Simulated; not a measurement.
# MgI2 (model structure): convergence and level of theory in optics

Aim: to see which settings the spectrum of MgI2 (model structure) depends on, and what each costs. The cell was made here by substitution or stacking, whether or not such a phase is known.

Main program and level: unnamed code; DFT, PBE, plane-wave PAW, default files, scalar-relativistic, independent-particle optical response without local fields.

**1. The starting structure**

The cell holds 6 atoms: 4 I and 2 Mg. Its edges and angles: a = 4.140 Å, b = 4.140 Å, c = 43.760 Å, α = 90.0°, β = 90.0°, γ = 120.0°. A layer of MgI2 put 3.1 Å above a layer of MgI2 on their mean lattice constant, shifted by (0.333, 0.667). Vacuum lies along c. The height across the vacuum is the one that the program set for its solve, not the one typed.

**2. Relaxation**

The structure was built or cut out here, so it is relaxed before any spectrum is computed.

This step: DFT, PBE, plane-wave PAW, default files, scalar-relativistic, relaxation.

Input file input.yaml:

```yaml
crystal:
  lattice:
    - [4.14, 0.0, 0.0]
    - [-2.07, 3.58534517, 0.0]
    - [0.0, 0.0, 25.98000029]
  atoms:
    - { symbol: I, position: [0.0, 0.0, 0.44033872] }
    - { symbol: I, position: [0.66666667, 0.33333333, 0.30792917] }
    - { symbol: I, position: [0.33333333, 0.66666667, 0.69207083] }
    - { symbol: I, position: [0.0, 0.0, 0.55966128] }
    - { symbol: Mg, position: [0.33333333, 0.66666667, 0.37413395] }
    - { symbol: Mg, position: [0.66666666, 0.33333334, 0.62586605] }
  periodic: [true, true, false]
kpoints:
  mp_grid: { grid: [8, 8, 1] }
scf:
  occupations: { method: fermi_dirac, width: 0.05 }
hamiltonian:
  xc: pbe
  pseudopotentials: { kind: paw }
  dispersion: d3bj
output:
  forces: true
  stress: true
relax:
  f_tol: 0.02
  max_steps: 50
  cell: {}
```

On the command line:

```
$ dft run input.yaml --threads 4 --pin off --max-ram 8192MiB --backend cpu --events-out ev --progress --plain --runs-dir out
```

Numbers of over 12 decimals in the logs are rounded to 6 here.

What it wrote:

```text
[...]
- [-2.063472, 3.574038, 0]
    - [0, 0, 43.760001]
  atoms:
    - { symbol: I, position: [-5.569234854616916e-17, -3.206613833444114e-17, 0.249607] }
    - { symbol: I, position: [0.666667, 0.333333, 0.172780] }
    - { symbol: I, position: [0.333333, 0.666667, 0.420913] }
    - { symbol: I, position: [-1.8322519486447733e-17, -2.1389044317377868e-17, 0.344086] }
    - { symbol: Mg, position: [0.333333, 0.666667, 0.211202] }
    - { symbol: Mg, position: [0.666667, 0.333333, 0.382491] }
[key lines of the parts left out:]
SCF converged after 6 iterations
Free energy (F): -33907.145744 eV
Fermi energy:    -4.531851 eV
P = ½ c Tr σ = -0.0249 N/m
```

The job ended after 26 s (4 threads of Arm Neoverse V2, shared host; peak memory 1.2 GiB).

With the open boundary the program solves in a cell lengthened to 43.8 Å along the normal; volumes below are of that cell.

The steps of the relaxation:

```
step  energy less that of the first step (eV)  largest force component (eV/Å)  volume (Å³)
   1                                   0.0000                          2.0193       649.54
   2                                  -0.4134                          0.3258       650.10
   3                                  -0.5357                          0.2920       643.77
   4                                  -0.5807                          0.2182       641.87
   5                                  -0.6077                          0.0168       645.60
   6                                  -0.6080                          0.0055       645.45
  7*                                  -0.6079                          0.0055       645.45
```

Relaxation steps marked * repeat the geometry before them on a plane-wave basis chosen anew for their cell, so energy and pressure can jump there.

Forces are held to the 12 operations that the run works with; a distortion that breaks them can't arise in this run.

```
cell as run  before  after  change
      a (Å)   4.140  4.127  -0.3 %
      b (Å)   4.140  4.127  -0.3 %
```

The atoms that moved most (Å, along periodic axes as changes of fractional coordinates times the final cell, across vacuum about the mean position):

```
atom     dx     dy      dz  length
  I4  0.000  0.000   0.517   0.517
  I1  0.000  0.000  -0.517   0.517
 Mg5  0.000  0.000  -0.478   0.478
 Mg6  0.000  0.000   0.478   0.478
  I2  0.000  0.000  -0.439   0.439
  I3  0.000  0.000   0.439   0.439
```

The relaxed structure:

```xyz
6
Lattice="4.1269 0.0000 0.0000 -2.0635 3.5740 0.0000 0.0000 0.0000 43.7600" Properties=species:S:1:pos:R:3
I     0.0000    0.0000   10.9228
I     2.0635    1.1913    7.5609
I     0.0000    2.3827   18.4191
I     0.0000    0.0000   15.0572
Mg    0.0000    2.3827    9.2422
Mg    2.0635    1.1913   16.7378
```

The relaxation ends with a largest force component of 0.0055 eV/Å.

**3. Spectrum**

With the density converged, the vertical transitions are summed over the zone.

This step: DFT, PBE, plane-wave PAW, default files, scalar-relativistic, independent-particle optical response without local fields.

Input file input.yaml:

```yaml
crystal:
  lattice:
    - [4.1269432522, 0.0, 0.0]
    - [-2.0634716261, 3.5740376963, 0.0]
    - [0.0, 0.0, 25.86]
  atoms:
    - { symbol: I, position: [0.0, 0.0, 0.4200615671] }
    - { symbol: I, position: [0.6666666667, 0.3333333333, 0.2900562217] }
    - { symbol: I, position: [0.3333333333, 0.6666666667, 0.7099437783] }
    - { symbol: I, position: [0.0, 0.0, 0.5799384329] }
    - { symbol: Mg, position: [0.3333333333, 0.6666666667, 0.3550735191] }
    - { symbol: Mg, position: [0.6666666667, 0.3333333333, 0.6449264809] }
kpoints:
  mp_grid: { grid: [8, 8, 1] }
scf:
  occupations: { method: fixed }
hamiltonian:
  xc: pbe
  pseudopotentials: { kind: paw }
output:
  optics:
    e_range: [0, 10]
    de: 0.05
    sigma: 0.1
    nscf_kmesh: { grid: [12, 12, 1] }
    bands: { spectra_wanted_up_to: 10 }
```

What it wrote:

```text
[...]
Crystal: 6 atoms, lattice volume = 381.431 Å³
Basis set: ecut = 420 eV, 7371 PW (Γ)
Bands: 53, of which v1, the nominal top of the filled ones, is band 44 counted from 1 (43 counted from 0)
[...]
k-points: 10 of 64
[...]
SCF 1 converged in 9 iterations: F = -33905.582380 eV  dr2 = 5.72e-12
[...]
SCF converged after 9 iterations
Free energy (F): -33905.582380 eV
[...]
Fermi energy:    -0.310047 eV
[...]
(head of the table of spectra)
# eps_inf(xx yy zz) = 3.097365 3.097365 2.898302
# eps_inf_bands = all
# eps_inf_summed_bands(xx yy zz) = 3.037325 3.037325 2.838101
# eps_inf_completed(xx yy zz) = 3.097365 3.097365 2.898302
# k_sum = mesh_cells
# eps2_relative_error = 0.0013
# eps_inf_relative_error = 0.0043
# f_sum_n_eff(xx yy zz) = 33.461207 33.461207 33.471005 of n_electrons = 88.000000
# f_sum_n_eff_momentum_only(xx yy zz) = 26.920334 26.920334 26.878715
# n_bands = 90
# n_bands_set_by = photon_energy
# valid_up_to_ev = 15.084744
# evaluated_top_ev = 92.050000
# all_electron_strengths = true
# band_completion = completed
# lanczos_steps = 8
# wanted_up_to_ev = 10.000000
# change_inside_cells = 0.0007 (estimated)
```

Wall time 56 s (4 threads); peak memory 1.5 GiB.

This step gave:

| Item | Value |
| --- | --- |
| static polarisability along x | 4.316 Å |
| onset (0.5 % absorbance, or the direct gap if higher) | 3.954 eV |
| strongest absorbance peak | 7.439 eV |
| peak absorbance | 32.69 % |
| least direct gap on the mesh | 3.954 eV |
| bands summed | 90 |
| spectra valid up to | 15.08 eV |
| program's estimate of the k-sum error in Im epsilon | 0.13 % |
| electrons in the f-sum | 33.46 |

Table of absorbance of the free sheet, E ∥ x or y by photon energy; read off at these points:

```
photon energy (eV)  absorbance of the free sheet, E ∥ x or y (%)
             3.750                                        9.9e-4
             4.000                                          1.49
             4.250                                          2.94
             4.500                                          5.44
             4.750                                          10.4
             5.000                                          18.9
             5.250                                          24.1
             5.400                                          26.8
             5.500                                          25.1
             5.750                                          24.6
             6.000                                          27.4
             6.250                                          25.6
             6.500                                          28.1
             6.750                                          29.9
             6.950                                          32.3
             7.000                                          32.1
             7.250                                          28.4
             7.450                                          32.7
             7.500                                          32.0
             7.750                                          28.6
             8.000                                          27.6
             8.250                                          25.7
             8.500                                          19.7
             8.750                                          17.5
             9.000                                          14.6
             9.250                                          12.2
             9.500                                          11.5
             9.750                                          13.3
            10.000                                          13.0
```

The most distinct maxima of the absorbance of the free sheet, E ∥ x or y lie at 5.40, 6.95 and 7.45 eV, the highest at 7.45 eV. 

**4. Functional r2SCAN**

The geometry of step 3 again, with the functional and the cutoff changed.

One rung up from the GGA: a meta-GGA.

This step: DFT, r2SCAN, plane-wave PAW, default files, scalar-relativistic, independent-particle optical response without local fields.

Edit input.yaml of step 3 so:

```diff
@@ -17,3 +17,3 @@
 hamiltonian:
-  xc: pbe
+  xc: r2scan
   pseudopotentials: { kind: paw }
```

Total energies of two functionals don't compare. The cutoff isn't typed and follows the default for these files.

What it wrote:

```text
[...]
Crystal: 6 atoms, lattice volume = 381.431 Å³
Basis set: ecut = 500 eV, 9701 PW (Γ), exchange–correlation on 128×128×768 points (64 copies of the dense FFT grid, shifted against one another)
Bands: 53, of which v1, the nominal top of the filled ones, is band 44 counted from 1 (43 counted from 0)
[...]
k-points: 10 of 64
[...]
SCF 1 converged in 11 iterations: F = -33972.188435 eV  dr2 = 5.48e-13
[...]
SCF converged after 11 iterations
Free energy (F): -33972.188435 eV
[...]
Fermi energy:    -0.622765 eV
[...]
(head of the table of spectra)
# eps_inf(xx yy zz) = 2.801958 2.801958 2.656210
# eps_inf_bands = all
# eps_inf_summed_bands(xx yy zz) = 2.743075 2.743075 2.598205
# eps_inf_completed(xx yy zz) = 2.801958 2.801958 2.656210
# k_sum = mesh_cells
# eps2_relative_error = 0.0013
# eps_inf_relative_error = 0.0043
# f_sum_n_eff(xx yy zz) = 34.978886 34.978886 35.098827 of n_electrons = 88.000000
# f_sum_n_eff_momentum_only(xx yy zz) = 25.369269 25.369269 25.373748
# n_bands = 89
# n_bands_set_by = photon_energy
# valid_up_to_ev = 15.874399
# evaluated_top_ev = 95.650000
# all_electron_strengths = true
# band_completion = completed
# lanczos_steps = 9
# wanted_up_to_ev = 10.000000
# change_inside_cells = 0.0006 (estimated)
```

Elapsed: 1.9 min, on 4 threads; peak memory 2.2 GiB.

Numbers from this step:

| Quantity | Value |
| --- | --- |
| static polarisability along x | 3.708 Å |
| onset (0.5 % absorbance, or the direct gap if higher) | 4.733 eV |
| strongest absorbance peak | 8.110 eV |
| peak absorbance | 33.00 % |
| least direct gap on the mesh | 4.649 eV |
| bands summed | 89 |
| spectra valid up to | 15.87 eV |
| electrons in the f-sum | 34.98 |

The runs together. The absorbance of the free sheet by photon energy; read off at these points:

```
photon energy (eV)  base run (%)  functional r2SCAN (%)
             3.750        9.9e-4                      0
             4.000          1.49                      0
             4.250          2.94                      0
             4.500          5.44                 7.4e-5
             4.750          10.4                  0.648
             5.000          18.9                   2.78
             5.250          24.1                   5.64
             5.400          26.8                   10.7
             5.500          25.1                   14.2
             5.750          24.6                   19.8
             6.000          27.4                   24.6
             6.250          25.6                   25.0
             6.500          28.1                   23.4
             6.750          29.9                   27.2
             6.950          32.3                   28.2
             7.000          32.1                   28.8
             7.250          28.4                   31.7
             7.450          32.7                   32.2
             7.500          32.0                   32.4
             7.750          28.6                   31.4
             8.000          27.6                   31.5
             8.100          27.7                   33.0
             8.250          25.7                   30.1
             8.500          19.7                   28.1
             8.750          17.5                   28.9
             9.000          14.6                   23.0
             9.250          12.2                   19.3
             9.500          11.5                   16.8
             9.750          13.3                   15.0
            10.000          13.0                   12.8
```

The static polarisability goes from 4.32 to 3.71 Å, the least direct gap goes from 3.95 to 4.65 eV, the onset goes from 3.95 to 4.73 eV and the strongest peak goes from 7.44 to 8.11 eV, at 2.0 times the base run's time.

**5. Functional PBEsol**

The cell stays as it is, so only the potential changes with the functional.

This step: DFT, PBEsol, plane-wave PAW, default files, scalar-relativistic, independent-particle optical response without local fields.

Edit input.yaml of step 4 so:

```diff
@@ -17,3 +17,3 @@
 hamiltonian:
-  xc: r2scan
+  xc: pbesol
   pseudopotentials: { kind: paw }
```

What it wrote:

```text
[...]
Crystal: 6 atoms, lattice volume = 381.431 Å³
Basis set: ecut = 420 eV, 7371 PW (Γ)
Bands: 53, of which v1, the nominal top of the filled ones, is band 44 counted from 1 (43 counted from 0)
[...]
k-points: 10 of 64
[...]
SCF 1 converged in 10 iterations: F = -33559.606789 eV  dr2 = 1.56e-12
[...]
SCF converged after 10 iterations
Free energy (F): -33559.606789 eV
[...]
Fermi energy:    -0.372666 eV
[...]
(head of the table of spectra)
# eps_inf(xx yy zz) = 3.144174 3.144174 2.920067
# eps_inf_bands = all
# eps_inf_summed_bands(xx yy zz) = 3.084085 3.084085 2.859873
# eps_inf_completed(xx yy zz) = 3.144174 3.144174 2.920067
# k_sum = mesh_cells
# eps2_relative_error = 0.0012
# eps_inf_relative_error = 0.0043
# f_sum_n_eff(xx yy zz) = 33.474353 33.474353 33.496414 of n_electrons = 88.000000
# f_sum_n_eff_momentum_only(xx yy zz) = 26.948012 26.948012 26.904700
# n_bands = 90
# n_bands_set_by = photon_energy
# valid_up_to_ev = 15.102714
# evaluated_top_ev = 91.700000
# all_electron_strengths = true
# band_completion = completed
# lanczos_steps = 8
# wanted_up_to_ev = 10.000000
# change_inside_cells = 0.0007 (estimated)
```

The job ended after 55 s (4 threads; peak memory 1.5 GiB; 3.5 min of CPU time).

Numbers from this step:

| Item | Value |
| --- | --- |
| static polarisability along x | 4.412 Å |
| onset (0.5 % absorbance, or the direct gap if higher) | 3.874 eV |
| strongest absorbance peak | 7.406 eV |
| peak absorbance | 33.16 % |
| least direct gap on the mesh | 3.874 eV |
| bands summed | 90 |
| spectra valid up to | 15.10 eV |
| program's estimate of the k-sum error in Im epsilon | 0.12 % |
| electrons in the f-sum | 33.47 |

The runs together. The absorbance of the free sheet by photon energy; read off at these points:

```
photon energy (eV)  base run (%)  functional PBEsol (%)
              3.50             0                      0
              4.00          1.49                   2.32
              4.50          5.44                   5.55
              5.00          18.9                   19.7
              5.40          26.8                   26.9
              5.50          25.1                   25.1
              6.00          27.4                   26.7
              6.50          28.1                   27.7
              7.00          32.1                   31.9
              7.40          32.4                   33.1
              7.50          32.0                   31.2
              8.00          27.6                   27.6
              8.50          19.7                   18.6
              9.00          14.6                   14.4
              9.50          11.5                   11.3
             10.00          13.0                   12.8
```

The static polarisability goes from 4.32 to 4.41 Å, the least direct gap goes from 3.95 to 3.87 eV, the onset goes from 3.95 to 3.87 eV and the strongest peak goes from 7.44 to 7.41 eV, at about the same cost.

(Continued in part 2 of 2.)

[Logs are printed without paths, hosts, clocks, repeated set-up lines and the standing remarks that a program may print on its own settings, such as how far it seeks lower states.]

[Hosts, paths, dates, database ids (printed as entryN), source tags and the programs' standing remarks are cut or masked in the printed files.]
